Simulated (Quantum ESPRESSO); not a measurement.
# Strain and the band edges of CsH (invented, started as wurtzite)

Aim: how do the band edges of CsH (invented, started as wurtzite) move and split under small strains? The cell was relaxed beforehand at this level; its volume lies 6.8 % over that of the starting entry.

Calculated with Quantum ESPRESSO 7.5; DFT PBE, scalar-relativistic, plane waves, GBRV ultrasoft pseudopotentials.

Report form: the programs' logs are mostly left out.

### Step 1. The starting structure

It takes space group P6_3/mmc (No. 194, hexagonal). The conventional cell has a = 5.341 Å, b = 5.341 Å, c = 6.399 Å, α = 90.00°, β = 90.00°, γ = 120.00°. Cs has 5 H at 3.08 to 3.20 Å nearest. Nearest to H lie 5 Cs at 3.08 to 3.20 Å. Farther neighbours are not listed.

As a file:

```cif
data_structure
_symmetry_space_group_name_H-M 'P6_3/mmc'
_symmetry_Int_Tables_number 194
_cell_length_a 5.3413
_cell_length_b 5.3413
_cell_length_c 6.3989
_cell_angle_alpha 90.000
_cell_angle_beta 90.000
_cell_angle_gamma 120.000
_cell_volume 158.10
loop_
_atom_site_label
_atom_site_type_symbol
_atom_site_symmetry_multiplicity
_atom_site_Wyckoff_symbol
_atom_site_fract_x
_atom_site_fract_y
_atom_site_fract_z
_atom_site_occupancy
Cs1 Cs 2 d 0.33333 0.66667 0.75000 1
H1 H 2 c 0.33333 0.66667 0.25000 1
```

### Step 2. Ground state

The self-consistent density of the unstrained cell, on which its band runs build.

scf.in

```
 &control
    calculation='scf',
    prefix='x',
    outdir='./tmp',
    pseudo_dir='./pseudo',
    tprnfor=.true.,
    tstress=.true.,
 /
 &system
    ibrav=0,
    nat=4,
    ntyp=2,
    ecutwfc=40.0,
    ecutrho=240.0,
    occupations='fixed',
    nbnd=12,
 /
 &electrons
    conv_thr=1.0d-12,
    mixing_beta=0.7,
    electron_maxstep=100,
 /
ATOMIC_SPECIES
 Cs    132.9055  Cs.upf
 H       1.0080  H.upf
CELL_PARAMETERS angstrom
     5.341275306    0.000000000    0.000000000
    -2.670637653    4.625680104    0.000000000
     0.000000000    0.000000000    6.398868946
ATOMIC_POSITIONS crystal
 Cs     0.333333333   0.666666667  -0.062500000
 Cs     0.666666667   0.333333333   0.437500000
 H      0.333333333   0.666666667   0.437500000
 H      0.666666667   0.333333333   0.937500000
K_POINTS automatic
 6 6 4 0 0 0
```

Run with:

```
$ OMP_NUM_THREADS=1 mpirun -n 4 pw.x -nk 4 -in scf.in > scf.out
```

It took 18 s on 4 MPI ranks of Arm Neoverse N1, shared host; peak memory 0.13 GiB.

Numbers from this step:

| Item | Value |
| --- | --- |
| free energy | -1748.3970 eV |
| energy per atom | -437.0993 eV |
| volume per atom | 39.52 Å³ |
| pressure | 0.003667 GPa |
| gap on the ground-state mesh | 2.972 eV |

At this level the gap is 2.97 eV on the k-mesh of the self-consistent run, which can miss the band edges.

### Step 3. Curvature at the band edges

The curvature is taken from levels at small steps around each extremum, in 13 directions and at two step lengths.

bands.in

```
 &control
  verbosity = 'high'
    calculation='bands',
    prefix='x',
    outdir='./tmp',
    pseudo_dir='./pseudo',
 /
 &system
  nbnd = 20
    ibrav=0,
    nat=4,
    ntyp=2,
    ecutwfc=40.0,
    ecutrho=240.0,
    occupations='fixed',
 /
 &electrons
  diago_full_acc = .true.
  diago_thr_init = 1.0d-9
    conv_thr=1.0d-12,
    mixing_beta=0.7,
    electron_maxstep=100,
 /
ATOMIC_SPECIES
 Cs    132.9055  Cs.upf
 H       1.0080  H.upf
CELL_PARAMETERS angstrom
     5.341275306    0.000000000    0.000000000
    -2.670637653    4.625680104    0.000000000
     0.000000000    0.000000000    6.398868946
ATOMIC_POSITIONS crystal
 Cs     0.333333333   0.666666667  -0.062500000
 Cs     0.666666667   0.333333333   0.437500000
 H      0.333333333   0.666666667   0.437500000
 H      0.666666667   0.333333333   0.937500000
K_POINTS crystal
 106
   0.000000000  0.363355744  0.373527793 1
   0.034003615  0.346353936  0.373527793 1
   0.000000000  0.392803738  0.373527793 1
   0.000000000  0.363355744  0.414264258 1
   0.024044187  0.372156527  0.373527793 1
   0.024044187  0.330510774  0.373527793 1
   0.024044187  0.351333650  0.402332823 1
   0.024044187  0.351333650  0.344722762 1
      [... 98 more points cut here ...]
```

Run with:

```
$ OMP_NUM_THREADS=1 mpirun -n 4 pw.x -nk 4 -in bands.in > bands.out
```

It took 83 s on 4 MPI ranks; peak memory 0.1 GiB.

Numbers from this step:

* gap: 2.953 eV
* least direct gap at the extrema: 3.134 eV

Principal masses from central differences at 0.008 and 0.03 1/Å; none where several bands meet, where no mass tensor could be fitted or where the gap at the point is too small for a parabola; 0.04 and 0.08 1/Å away from Γ, extrapolated to zero step, since the plane-wave count jumps with k. Band extrema:

```csv
band,point,k1,k2,k3,valleys in the zone,degeneracy,E - E_VBM (eV),direct gap there (eV),m1 (m_e),m2 (m_e),m3 (m_e),DOS mass of one valley (m_e),conductivity mass (m_e),non-parabolicity (1/eV)
conduction,"(0,0.36,0.37)",0,0.3634,0.3735,12,1,2.953,3.134,1.13,2.07,2.11,1.71,1.63,-
valence,H,0.3333,0.3333,-0.5,2,2,0,3.612,-,-,-,-,-,-
```

The refined gap is 2.953 eV, 20 meV under the value on the ground-state mesh, which misses an extremum. Spin–orbit coupling is left out, and with these heavy atoms it can move the edges and change the masses.

### Step 4. Ground state of the strained cell: uniform, +1 %

Uniform scaling of the cell gives the volume potentials and the stiffness against it.

The cell differs from the one that the last finished run ended in (a 5.341 → 5.395 Å, b 5.341 → 5.395 Å, c 6.399 → 6.463 Å).

Changes to scf.in since step 2:

```diff
@@ -18,3 +18,3 @@
  &electrons
-    conv_thr=1.0d-12,
+    conv_thr=1.0d-10,
     mixing_beta=0.7,
@@ -26,5 +26,5 @@
 CELL_PARAMETERS angstrom
-     5.341275306    0.000000000    0.000000000
-    -2.670637653    4.625680104    0.000000000
-     0.000000000    0.000000000    6.398868946
+     5.394688059    0.000000000    0.000000000
+    -2.697344030    4.671936905    0.000000000
+     0.000000000    0.000000000    6.462857635
 ATOMIC_POSITIONS crystal
```

Run with:

```
$ OMP_NUM_THREADS=1 mpirun -n 4 pw.x -nk 4 -in scf.in > scf.out
```

It took 19 s on 4 MPI ranks; peak memory 0.14 GiB; 77 s of CPU time.

The run ends at a pressure of -0.20 GPa.

### Step 5. Strained cell: uniform, +1 %

The levels at the band extrema in this cell.

bands.in

```
 &control
  verbosity = 'high'
    calculation='bands',
    prefix='x',
    outdir='./tmp',
    pseudo_dir='./pseudo',
 /
 &system
  nbnd = 18
    ibrav=0,
    nat=4,
    ntyp=2,
    ecutwfc=40.0,
    ecutrho=240.0,
    occupations='fixed',
 /
 &electrons
  diago_full_acc = .true.
  diago_thr_init = 1.0d-9
    conv_thr=1.0d-10,
    mixing_beta=0.7,
    electron_maxstep=100,
 /
ATOMIC_SPECIES
 Cs    132.9055  Cs.upf
 H       1.0080  H.upf
CELL_PARAMETERS angstrom
     5.394688059    0.000000000    0.000000000
    -2.697344030    4.671936905    0.000000000
     0.000000000    0.000000000    6.462857635
ATOMIC_POSITIONS crystal
 Cs     0.333333333   0.666666667  -0.062500000
 Cs     0.666666667   0.333333333   0.437500000
 H      0.333333333   0.666666667   0.437500000
 H      0.666666667   0.333333333   0.937500000
K_POINTS crystal
 7
  -0.363355744  0.363355744 -0.373527793 1
  -0.363355744  0.363355744  0.373527793 1
   0.000000000 -0.363355744 -0.373527793 1
   0.000000000 -0.363355744  0.373527793 1
  -0.363355744  0.000000000 -0.373527793 1
  -0.363355744  0.000000000  0.373527793 1
   0.333333333  0.333333333  0.500000000 1
```

Run with:

```
$ OMP_NUM_THREADS=1 mpirun -n 4 pw.x -nk 4 -in bands.in > bands.out
```

Run time: 6.2 s. Hardware: 4 MPI ranks; peak memory 0.14 GiB; 24 s of CPU time.

From the highest filled level of the list; bands 1 to 10 are filled. Levels at the listed points:

```csv
k1,k2,k3,band 8 (eV),band 9 (eV),band 10 (eV),band 11 (eV),band 12 (eV),band 13 (eV)
-0.3634,0.3634,-0.3735,-7.825,-0.2694,-0.1673,2.957,3.195,4.853
-0.3634,0.3634,0.3735,-7.825,-0.2694,-0.1673,2.957,3.195,4.853
0,-0.3634,-0.3735,-7.825,-0.2694,-0.1673,2.957,3.195,4.853
0,-0.3634,0.3735,-7.825,-0.2694,-0.1673,2.957,3.195,4.853
-0.3634,0,-0.3735,-7.825,-0.2694,-0.1673,2.957,3.195,4.853
-0.3634,0,0.3735,-7.825,-0.2694,-0.1673,2.957,3.195,4.853
0.3333,0.3333,0.5,-7.812,0,0,3.606,3.606,3.639
```

### Step 6. Ground state of the strained cell: uniform, -1 %

The same strain reversed: the difference of the two runs gives the linear term.

The cell differs from the one that the last finished run ended in (a 5.395 → 5.288 Å, b 5.395 → 5.288 Å, c 6.463 → 6.335 Å).

Changes to scf.in since step 4:

```diff
@@ -26,5 +26,5 @@
 CELL_PARAMETERS angstrom
-     5.394688059    0.000000000    0.000000000
-    -2.697344030    4.671936905    0.000000000
-     0.000000000    0.000000000    6.462857635
+     5.287862553    0.000000000    0.000000000
+    -2.643931277    4.579423303    0.000000000
+     0.000000000    0.000000000    6.334880257
 ATOMIC_POSITIONS crystal
```

Run with:

```
$ OMP_NUM_THREADS=1 mpirun -n 4 pw.x -nk 4 -in scf.in > scf.out
```

The job ended after 17 s (4 MPI ranks; peak memory 0.14 GiB; 66 s of CPU time).

The run ends at a pressure of 0.23 GPa.

### Step 7. Strained cell: uniform, -1 %

Changes to bands.in since step 5:

```diff
@@ -27,5 +27,5 @@
 CELL_PARAMETERS angstrom
-     5.394688059    0.000000000    0.000000000
-    -2.697344030    4.671936905    0.000000000
-     0.000000000    0.000000000    6.462857635
+     5.287862553    0.000000000    0.000000000
+    -2.643931277    4.579423303    0.000000000
+     0.000000000    0.000000000    6.334880257
 ATOMIC_POSITIONS crystal
```

Run with:

```
$ OMP_NUM_THREADS=1 mpirun -n 4 pw.x -nk 4 -in bands.in > bands.out
```

Run time: 5.6 s. Hardware: 4 MPI ranks; peak memory 0.14 GiB; 22 s of CPU time.

From the highest filled level of the list; bands 1 to 10 are filled. Levels at the listed points:

```csv
k1,k2,k3,band 8 (eV),band 9 (eV),band 10 (eV),band 11 (eV),band 12 (eV),band 13 (eV)
-0.3634,0.3634,-0.3735,-7.752,-0.2861,-0.1979,2.946,3.194,4.883
-0.3634,0.3634,0.3735,-7.752,-0.2861,-0.1979,2.946,3.194,4.883
0,-0.3634,-0.3735,-7.752,-0.2861,-0.1979,2.946,3.194,4.883
0,-0.3634,0.3735,-7.752,-0.2861,-0.1979,2.946,3.194,4.883
-0.3634,0,-0.3735,-7.752,-0.2861,-0.1979,2.946,3.194,4.883
-0.3634,0,0.3735,-7.752,-0.2861,-0.1979,2.946,3.194,4.883
0.3333,0.3333,0.5,-7.735,0,0,3.616,3.616,3.673
```

### Step 8. Ground state of the strained cell: along x, +1 %

A stretch along x gives the potentials and stresses for that axis.

The cell differs from the one that the last finished run ended in (a 5.288 → 5.395 Å, b 5.288 → 5.355 Å, c 6.335 → 6.399 Å, γ 120.0 → 120.2°).

relax.in

```
 &control
    calculation='relax',
    prefix='x',
    outdir='./tmp',
    pseudo_dir='./pseudo',
    tprnfor=.true.,
    tstress=.true.,
    forc_conv_thr=1.5d-04,
    etot_conv_thr=1.0d-06,
    nstep=40,
 /
 &system
    ibrav=0,
    nat=4,
    ntyp=2,
    ecutwfc=40.0,
    ecutrho=240.0,
    occupations='fixed',
    nbnd=12,
 /
 &electrons
    conv_thr=1.0d-10,
    mixing_beta=0.7,
    electron_maxstep=100,
 /
 &ions
 /
ATOMIC_SPECIES
 Cs    132.9055  Cs.upf
 H       1.0080  H.upf
CELL_PARAMETERS angstrom
     5.394688059    0.000000000    0.000000000
    -2.697344030    4.625680104    0.000000000
     0.000000000    0.000000000    6.398868946
ATOMIC_POSITIONS crystal
 Cs     0.333333333   0.666666667  -0.062500000
 Cs     0.666666667   0.333333333   0.437500000
 H      0.333333333   0.666666667   0.437500000
 H      0.666666667   0.333333333   0.937500000
K_POINTS automatic
 6 6 4 0 0 0
```

Run with:

```
$ OMP_NUM_THREADS=1 mpirun -n 4 pw.x -nk 4 -in relax.in > relax.out
```

Wall time 2.7 min (4 MPI ranks); peak memory 0.14 GiB.

Relaxation path:

```csv
step,energy less that of the first step (eV),largest force (eV/Å)
1,0.0000,0.0110
2,0.0000,0.0108
3,0.0000,0.0103
4,0.0000,0.0098
5,0.0000,0.0090
6,-0.0001,0.0077
7,-0.0001,0.0059
8,-0.0001,0.0031
9,-0.0001,0.0003
```

The relaxed structure:

```cif
data_structure
_symmetry_space_group_name_H-M 'P 1'
_symmetry_Int_Tables_number 1
_cell_length_a 5.3947
_cell_length_b 5.3547
_cell_length_c 6.3989
_cell_angle_alpha 90.000
_cell_angle_beta 90.000
_cell_angle_gamma 120.247
_cell_volume 159.68
loop_
_atom_site_label
_atom_site_type_symbol
_atom_site_fract_x
_atom_site_fract_y
_atom_site_fract_z
_atom_site_occupancy
Cs1 Cs 0.33253 0.66506 0.93750 1
Cs2 Cs 0.66747 0.33494 0.43750 1
H3 H 0.33278 0.66555 0.43750 1
H4 H 0.66722 0.33445 0.93750 1
```

From the first step to the last the energy fell by 0.000 eV, and the largest move was 0.007 Å (Cs1 and 1 other atom alike).

### Step 9. Strained cell: along x, +1 %

Changes to bands.in since step 7:

```diff
@@ -23,3 +23,3 @@
  /
-ATOMIC_SPECIES
+ ATOMIC_SPECIES
  Cs    132.9055  Cs.upf
@@ -27,10 +27,10 @@
 CELL_PARAMETERS angstrom
-     5.287862553    0.000000000    0.000000000
-    -2.643931277    4.579423303    0.000000000
-     0.000000000    0.000000000    6.334880257
+     5.394688059    0.000000000    0.000000000
+    -2.697344030    4.625680104    0.000000000
+     0.000000000    0.000000000    6.398868946
 ATOMIC_POSITIONS crystal
- Cs     0.333333333   0.666666667  -0.062500000
- Cs     0.666666667   0.333333333   0.437500000
- H      0.333333333   0.666666667   0.437500000
- H      0.666666667   0.333333333   0.937500000
+ Cs     0.332527528   0.665055058  -0.062498972
+ Cs     0.667472472   0.334944942   0.437501028
+ H      0.332777176   0.665554353   0.437498972
+ H      0.667222824   0.334445647   0.937498972
 K_POINTS crystal
```

Run with:

```
$ OMP_NUM_THREADS=1 mpirun -n 4 pw.x -nk 4 -in bands.in > bands.out
```

The job ended after 6.2 s (4 MPI ranks; peak memory 0.14 GiB; 24 s of CPU time).

From the highest filled level of the list; bands 1 to 10 are filled. Levels at the listed points:

```csv
k1,k2,k3,band 8 (eV),band 9 (eV),band 10 (eV),band 11 (eV),band 12 (eV),band 13 (eV)
-0.3634,0.3634,-0.3735,-7.799,-0.2737,-0.1752,2.945,3.191,4.859
-0.3634,0.3634,0.3735,-7.799,-0.2737,-0.1752,2.945,3.191,4.859
0,-0.3634,-0.3735,-7.803,-0.2771,-0.1805,2.959,3.202,4.832
0,-0.3634,0.3735,-7.803,-0.2771,-0.1805,2.959,3.202,4.832
-0.3634,0,-0.3735,-7.799,-0.2737,-0.1752,2.945,3.191,4.859
-0.3634,0,0.3735,-7.799,-0.2737,-0.1752,2.945,3.191,4.859
0.3333,0.3333,0.5,-7.786,0,0,3.606,3.606,3.652
```

### Step 10. Ground state of the strained cell: along x, -1 %

The cell differs from the one that the last finished run ended in (a 5.395 → 5.288 Å, b 5.355 → 5.328 Å, γ 120.2 → 119.8°).

Changes to relax.in since step 8:

```diff
@@ -31,4 +31,4 @@
 CELL_PARAMETERS angstrom
-     5.394688059    0.000000000    0.000000000
-    -2.697344030    4.625680104    0.000000000
+     5.287862553    0.000000000    0.000000000
+    -2.643931277    4.625680104    0.000000000
      0.000000000    0.000000000    6.398868946
```

Run with:

```
$ OMP_NUM_THREADS=1 mpirun -n 4 pw.x -nk 4 -in relax.in > relax.out
```

The job ended after 2.5 min (4 MPI ranks; peak memory 0.14 GiB; 10 min of CPU time).

Step by step:

```csv
step,energy less that of the first step (eV),largest force (eV/Å)
1,0.0000,0.0121
2,0.0000,0.0118
3,0.0000,0.0113
4,0.0000,0.0106
5,-0.0001,0.0097
6,-0.0001,0.0082
7,-0.0001,0.0060
8,-0.0001,0.0028
9,-0.0001,0.0003
```

First to last step the energy falls by 0.000 eV; the largest move, 0.008 Å, is that of Cs1 and 1 other atom alike.

### Step 11. Strained cell: along x, -1 %

Changes to bands.in since step 9:

```diff
@@ -27,10 +27,10 @@
 CELL_PARAMETERS angstrom
-     5.394688059    0.000000000    0.000000000
-    -2.697344030    4.625680104    0.000000000
+     5.287862553    0.000000000    0.000000000
+    -2.643931277    4.625680104    0.000000000
      0.000000000    0.000000000    6.398868946
 ATOMIC_POSITIONS crystal
- Cs     0.332527528   0.665055058  -0.062498972
- Cs     0.667472472   0.334944942   0.437501028
- H      0.332777176   0.665554353   0.437498972
- H      0.667222824   0.334445647   0.937498972
+ Cs     0.334150377   0.668300754  -0.062498954
+ Cs     0.665849623   0.331699246   0.437501046
+ H      0.333911580   0.667823161   0.437498954
+ H      0.666088420   0.332176839   0.937498954
 K_POINTS crystal
```

Run with:

```
$ OMP_NUM_THREADS=1 mpirun -n 4 pw.x -nk 4 -in bands.in > bands.out
```

It took 6 s on 4 MPI ranks; peak memory 0.14 GiB; 24 s of CPU time.

From the highest filled level of the list; bands 1 to 10 are filled. Levels at the listed points:

```csv
k1,k2,k3,band 8 (eV),band 9 (eV),band 10 (eV),band 11 (eV),band 12 (eV),band 13 (eV)
-0.3634,0.3634,-0.3735,-7.777,-0.2818,-0.1891,2.96,3.199,4.877
-0.3634,0.3634,0.3735,-7.777,-0.2818,-0.1891,2.96,3.199,4.877
0,-0.3634,-0.3735,-7.773,-0.2778,-0.183,2.945,3.188,4.907
0,-0.3634,0.3735,-7.773,-0.2778,-0.183,2.945,3.188,4.907
-0.3634,0,-0.3735,-7.777,-0.2818,-0.1891,2.96,3.199,4.877
-0.3634,0,0.3735,-7.777,-0.2818,-0.1891,2.96,3.199,4.877
0.3333,0.3333,0.5,-7.76,0,0,3.617,3.617,3.662
```

### Step 12. Ground state of the strained cell: along z, +1 %

A stretch along z gives the potentials and stresses for that axis.

The cell differs from the one that the last finished run ended in (a 5.288 → 5.341 Å, b 5.328 → 5.341 Å, c 6.399 → 6.463 Å, γ 119.8 → 120.0°).

Changes to scf.in since step 6:

```diff
@@ -26,5 +26,5 @@
 CELL_PARAMETERS angstrom
-     5.287862553    0.000000000    0.000000000
-    -2.643931277    4.579423303    0.000000000
-     0.000000000    0.000000000    6.334880257
+     5.341275306    0.000000000    0.000000000
+    -2.670637653    4.625680104    0.000000000
+     0.000000000    0.000000000    6.462857635
 ATOMIC_POSITIONS crystal
```

Run with:

```
$ OMP_NUM_THREADS=1 mpirun -n 4 pw.x -nk 4 -in scf.in > scf.out
```

Wall time 17 s (4 MPI ranks); peak memory 0.14 GiB; 66 s of CPU time.

The run ends at a pressure of -0.07 GPa.

### Step 13. Strained cell: along z, +1 %

Changes to bands.in since step 11:

```diff
@@ -23,3 +23,3 @@
  /
- ATOMIC_SPECIES
+ATOMIC_SPECIES
  Cs    132.9055  Cs.upf
@@ -27,10 +27,10 @@
 CELL_PARAMETERS angstrom
-     5.287862553    0.000000000    0.000000000
-    -2.643931277    4.625680104    0.000000000
-     0.000000000    0.000000000    6.398868946
+     5.341275306    0.000000000    0.000000000
+    -2.670637653    4.625680104    0.000000000
+     0.000000000    0.000000000    6.462857635
 ATOMIC_POSITIONS crystal
- Cs     0.334150377   0.668300754  -0.062498954
- Cs     0.665849623   0.331699246   0.437501046
- H      0.333911580   0.667823161   0.437498954
- H      0.666088420   0.332176839   0.937498954
+ Cs     0.333333333   0.666666667  -0.062500000
+ Cs     0.666666667   0.333333333   0.437500000
+ H      0.333333333   0.666666667   0.437500000
+ H      0.666666667   0.333333333   0.937500000
 K_POINTS crystal
```

Run with:

```
$ OMP_NUM_THREADS=1 mpirun -n 4 pw.x -nk 4 -in bands.in > bands.out
```

Elapsed: 6 s, on 4 MPI ranks; peak memory 0.14 GiB; 24 s of CPU time.

From the highest filled level of the list; bands 1 to 10 are filled. Levels at the listed points:

```csv
k1,k2,k3,band 8 (eV),band 9 (eV),band 10 (eV),band 11 (eV),band 12 (eV),band 13 (eV)
-0.3634,0.3634,-0.3735,-7.801,-0.275,-0.177,2.962,3.196,4.889
-0.3634,0.3634,0.3735,-7.801,-0.275,-0.177,2.962,3.196,4.889
0,-0.3634,-0.3735,-7.801,-0.275,-0.177,2.962,3.196,4.889
0,-0.3634,0.3735,-7.801,-0.275,-0.177,2.962,3.196,4.889
-0.3634,0,-0.3735,-7.801,-0.275,-0.177,2.962,3.196,4.889
-0.3634,0,0.3735,-7.801,-0.275,-0.177,2.962,3.196,4.889
0.3333,0.3333,0.5,-7.786,0,0,3.617,3.617,3.65
```

(Part 1 of 2 ends here.)

[Launcher and loader lines and one remark on files are left out of these logs.]

[Logs are printed without paths, hosts, clocks, repeated set-up lines and the standing remarks that a program may print on its own settings, such as how far it seeks lower states.]

[Hosts, paths, dates, database ids (printed as entryN), source tags and the programs' standing remarks are cut or masked in the printed files.]
